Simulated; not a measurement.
# Simulated STM of Fe monolayer on Rh(100), started antiferromagnetic, part 2 of 2

Aim: Tersoff-Hamann images and vacuum spectra of Fe monolayer on Rh(100), started antiferromagnetic.

Plane-wave DFT, PBE, built-in PAW (the session's first sound run).

So far, work function, upper face (eV): step 2 (relaxation) 4.40.

## 3. Images and spectra (continued)

Table of spin polarisation of the vacuum states at 4 A by energy, zero at the Fermi level:

```csv
energy (eV),mean over the cell,over the first top atom,over the second top atom,over Fe (atom 9),over Rh (atom 7)
-1.90,8.9e-5,0.167,-0.165,0.167,0.00159
-1.70,9.1e-5,0.176,-0.175,0.176,0.00162
-1.50,9.6e-5,0.254,-0.253,0.254,0.00185
-1.30,1.1e-4,0.00878,-0.00875,0.00878,0.00111
-1.10,9.8e-5,-0.00177,0.00175,-0.00177,0.00104
-0.90,1.0e-4,0.0715,-0.0709,0.0715,0.00126
-0.70,9.5e-5,0.0839,-0.0833,0.0839,0.00129
-0.50,9.3e-5,0.230,-0.229,0.230,0.00180
-0.30,8.5e-5,0.502,-0.498,0.502,0.00283
-0.10,8.6e-5,0.403,-0.400,0.403,0.00249
-0.05,9.1e-5,0.254,-0.253,0.254,0.00191
0.05,9.7e-5,0.180,-0.179,0.180,0.00163
0.10,9.8e-5,0.162,-0.161,0.162,0.00157
0.30,9.6e-5,0.152,-0.151,0.152,0.00153
0.50,1.0e-4,0.0451,-0.0448,0.0451,0.00114
0.70,1.1e-4,-0.240,0.239,-0.240,1.4e-4
0.90,9.7e-5,-0.199,0.198,-0.199,2.6e-4
1.10,9.2e-5,-0.0315,0.0313,-0.0315,9.0e-4
1.30,1.0e-4,0.0987,-0.0982,0.0987,0.00135
1.50,9.8e-5,-0.135,0.135,-0.135,5.1e-4
1.70,9.6e-5,-0.0130,0.0129,-0.0130,9.4e-4
1.90,9.9e-5,0.0410,-0.0408,0.0410,0.00113
```

States from -0.1 to 0 eV. Planar mean of the window's density against height over the top atom:

```csv
height over the top atom (Å),planar mean of the window's density (e/Å³)
1.50,0.00142
1.75,9.2e-4
2.00,5.8e-4
2.25,3.5e-4
2.50,2.1e-4
2.75,1.3e-4
3.00,7.6e-5
3.25,4.5e-5
3.50,2.6e-5
3.75,1.5e-5
4.00,8.7e-6
4.25,5.0e-6
4.50,2.9e-6
4.75,1.6e-6
5.00,9.2e-7
5.25,5.2e-7
5.50,3.0e-7
5.75,1.7e-7
6.00,9.4e-8
6.25,5.3e-8
6.50,3.0e-8
6.75,1.7e-8
7.00,9.4e-9
```

Projected DOS per atom over height of the atomic layer and energy from the Fermi level. Layers: Rh2 Rh2 Rh2 Rh2 Fe2 from below.

Ten even steps from '_' (0.11 states/eV) to '@' (3.40 states/eV), each cell a mean:
```
__________
__________
__________
__________
__________
__________
__________
....::--@@
++++==--%%
====--::--
**==----==
**--==::..
++--====::
**----==--
++::--++==
++++++++%%
====++--==
----++--++
----------
--==::==--
--++::++::
--**==##--
```
Columns: height of the atomic layer (Å) from 8.5 to 16.0 (not evenly spaced); rows upwards: energy from the Fermi level (eV) from -4.97 to 3.92.

Site moment by atom:

```csv
atom,site moment (μB)
Rh1,0.01
Rh2,-0.01
Rh3,0.00
Rh4,0.00
Rh5,-0.10
Rh6,0.10
Rh7,0.00
Rh8,0.00
Fe9,2.88
Fe10,-2.88
```

Spin density in the ca plane at fractional y = 0.000, with atoms of Rh and Fe within 0.2 Å of it.

Ten even steps from '0' (-0.1 e/Å³) to '9' (5.5 e/Å³), each cell a mean:
```
00000000000000000000000264100000000000000000
00000000000000000000000010000000000000000000
00000000000000000000000000000000000000000000
00000000000000000000000000000000000000000000
00000000000000000000000000000000000000000000
00000000000000000000000000000000000000000000
00000000000000000000000000000000000000000000
00000000000000000000000000000000000000000000
00000000000000000000000132000000000000000000
00000000000000000000000397100000000000000000
```
Columns run along c (16.0 Å, from fractional 0.29 to 0.94 of the cell), rows up along a (3.8 Å). Atoms in or near the plane, at fractional coordinates: Rh at (0.35, 0.00), Rh at (0.42, 0.50), Rh at (0.50, 0.00), Rh at (0.58, 0.50), Fe at (0.65, 0.00).

Band density in the ca plane at fractional y = 0.000, with atoms of Rh and Fe within 0.2 Å of it.

Ten steps, logarithmic in the rise over the least value, from '0' (0.00 Å⁻³) to '9' (0.20 Å⁻³), each cell a mean:
```
34678763000146775310002698421100000000000000
23467531122125664211112465321100000000000000
12233212454212332124432222211000000000000000
01111124686521111246654111111000000000000000
00000036888741001357764211111000000000000000
01100036787631001257764211111000000000000000
11222113576311211135543112211000000000000000
12345421243113543112222344321000000000000000
24568652010136765210012577421100000000000000
35788873000146776310001699421100000000000000
```
Columns run along c (16.0 Å, from fractional 0.29 to 0.94 of the cell), rows up along a (3.8 Å). Atoms in or near the plane, at fractional coordinates: Rh at (0.35, 0.00), Rh at (0.42, 0.50), Rh at (0.50, 0.00), Rh at (0.58, 0.50), Fe at (0.65, 0.00).

Band density in the ca plane at fractional y = 0.000, with atoms of Rh and Fe within 0.2 Å of it.

Ten steps, logarithmic in the rise over the least value, from '0' (0.0 Å⁻³) to '9' (1.1 Å⁻³), each cell a mean:
```
24678862000136765310002698522100000000000000
13466631121124653211112455421100000000000000
12233312454212321124432122221100000000000000
01111124676421011246653111111000000000000000
00000136787631001256764101111000000000000000
00110125677631001256764101111000000000000000
11222213565311111135542112221100000000000000
12355421233123442112222233321100000000000000
24577752001135764210112577432100000000000000
24788863000146775310001699421100000000000000
```
Columns run along c (16.0 Å, from fractional 0.29 to 0.94 of the cell), rows up along a (3.8 Å). Atoms in or near the plane, at fractional coordinates: Rh at (0.35, 0.00), Rh at (0.42, 0.50), Rh at (0.50, 0.00), Rh at (0.58, 0.50), Fe at (0.65, 0.00).

By hand: a state at energy E under a flat barrier decays with κ = 0.512 √(barrier in eV) Å⁻¹. For the window at +0.1 V the mean barrier is 4.43 − (+0.05) = 4.38 eV, so κ = 1.07 Å⁻¹ for states at the zone centre; the fit gives 1.07 Å⁻¹. The two agree.

Over the biases and setpoints the corrugation runs from 0.025 to 0.048 Å.

## 4. A changed input

A run with a changed input: it repeats the earlier run that gave the images with kpoints.mp_grid.grid from [16, 16, 1] to [4, 4, 1]; its output block differs too.

Input file input.yaml:

```yaml
crystal:
  lattice:
    - [3.8, 0.0, 0.0]
    - [0.0, 3.8, 0.0]
    - [0.0, 0.0, 24.5197183099]
  atoms:
    - { symbol: Rh, position: [0.0, 0.0, 0.3466597737] }
    - { symbol: Rh, position: [0.5, 0.5, 0.3466597737] }
    - { symbol: Rh, position: [0.0, 0.5, 0.424148429] }
    - { symbol: Rh, position: [0.5, 0.0, 0.424148429] }
    - { symbol: Rh, position: [0.0, 0.0, 0.5020384942] }
    - { symbol: Rh, position: [0.5, 0.5, 0.5020384945] }
    - { symbol: Rh, position: [0.0, 0.5, 0.5841264278] }
    - { symbol: Rh, position: [0.5, 0.0, 0.5841264278] }
    - { symbol: Fe, position: [0.0, 0.0, 0.6520018959], spin: 3.0 }
    - { symbol: Fe, position: [0.5, 0.5, 0.6520018973], spin: -3.0 }
magnetization:
  spin_polarized: true
kpoints:
  mp_grid: { grid: [4, 4, 1] }
hamiltonian:
  xc: pbe
scf:
  occupations: { method: fermi_dirac, width: 0.05 }
  convergence: { dr2_threshold: 1.0e-09 }
  n_extra_bands: 22
efield:
  axis: 3
  dipole_correction: true
  ramp_position: 0.97
  ramp_width: 0.06
output:
  band_densities: [{ e_range: [-0.5, 0] }, { e_range: [0, 0.5] }]
  write_potential: true
  write_density: true
  volumetric_format: npy
```

Started as:

```
$ dft run input.yaml --threads 4 --pin off --max-ram 6144MiB --backend cpu --events-out ev --progress --plain --runs-dir out
```

It took 29 s on 4 threads of Arm Neoverse V1, shared host; peak memory 1.2 GiB.

```csv
quantity,this run,earlier run,difference
"work function, upper face (eV)",4.455,4.430,0.025
"work function, lower face (eV)",5.167,5.036,0.13
dipole along the normal (e·Å),0.05678,0.04833,0.0084
decay constant at -0.5 V (Å⁻¹),1.212,1.178,0.033
"corrugation at -0.5 V, setpoint from 3.5 Å (Å)",0.04723,0.04203,0.0052
"corrugation at -0.5 V, setpoint from 3.5 Å, polarised tip (Å)",0.1859,0.1776,0.0084
decay constant at +0.5 V (Å⁻¹),1.098,1.039,0.059
"corrugation at +0.5 V, setpoint from 3.5 Å (Å)",0.02431,0.02792,-0.0036
```

What moves beyond 0.01 in its unit (for the dipole 0.5 % and 5e-5 e·Å, for corrugations under 0.1 Å a tenth of their size): dipole along the normal (+0.00845 e·Å), work function, lower face (+0.131 eV), decay constant at +0.5 V (+0.0586 Å⁻¹), decay constant at -0.5 V (+0.0335 Å⁻¹) and work function, upper face (+0.0249 eV), among others.

The change shows in the results, which are not taken further.

## 5. Varying the input

Another changed input: it repeats the earlier run that gave the images with scf.algorithm to direct_min; its output block differs too.

Edit input.yaml of step 4 so:

```diff
@@ -19,3 +19,3 @@
 kpoints:
-  mp_grid: { grid: [4, 4, 1] }
+  mp_grid: { grid: [16, 16, 1] }
 hamiltonian:
@@ -26,2 +26,3 @@
   n_extra_bands: 22
+  algorithm: direct_min
 efield:
```

It took 0.32 s on 4 threads; peak memory 0.2 GiB.

The program refused the input before any cycle.

The program's message: “Error: memory limit exceeded: the `scf loop` phase needs 7.33 GiB against the run's memory maximum of 6.00 GiB; largest carriers: free-energy minimisation 5.40 GiB, wavefunctions 0.98 GiB, unmodelled- …”

## 6. Outcome

```
work function                                                         : 4.43 eV
filled states, sample bias -0.1 V, setpoint the mean density at 3.5 Å : corrugation 0.039 Å, highest over Fe
filled states, sample bias -0.5 V, setpoint the mean density at 3.5 Å : corrugation 0.042 Å, highest over Fe
filled states, sample bias -1 V, setpoint the mean density at 3.5 Å   : corrugation 0.031 Å, highest over Fe
empty states, sample bias +0.1 V, setpoint the mean density at 3.5 Å  : corrugation 0.025 Å, highest over Fe
empty states, sample bias +0.5 V, setpoint the mean density at 3.5 Å  : corrugation 0.028 Å, highest over Fe
empty states, sample bias +1 V, setpoint the mean density at 3.5 Å    : corrugation 0.048 Å, highest over Fe
```

What this shows: The bright spots lie over Fe in the filled states and over Fe in the empty states, with corrugations from 0.025 to 0.048 Å. Between 3 and 5 Å the density falls as exp(−2κz) with κ from 1.00 to 1.18 Å⁻¹, so the current drops by a factor of 7.5 to 11 per ångström. A spin-polarised tip changes the corrugation; over all biases run the largest change is from 0.042 to 0.18 Å. Atoms of opposite moment, alike to a plain tip, then look different. Windows of 0.1 eV or less hold few states of the mesh, so their images are sensitive to sampling. The Tersoff-Hamann model takes an s-wave tip and leaves out forces between tip and sample. The in-plane cell was held at the value typed in, not relaxed. The magnetic order is the one reached from the typed start; other orders were not compared. Spin-orbit coupling is left out, which matters for the bands of elements this heavy.

[Logs are printed without paths, hosts, clocks, repeated set-up lines and the standing remarks that a program may print on its own settings, such as how far it seeks lower states.]

[Hosts, paths, dates, database ids (printed as entryN), source tags and the programs' standing remarks are cut or masked in the printed files.]
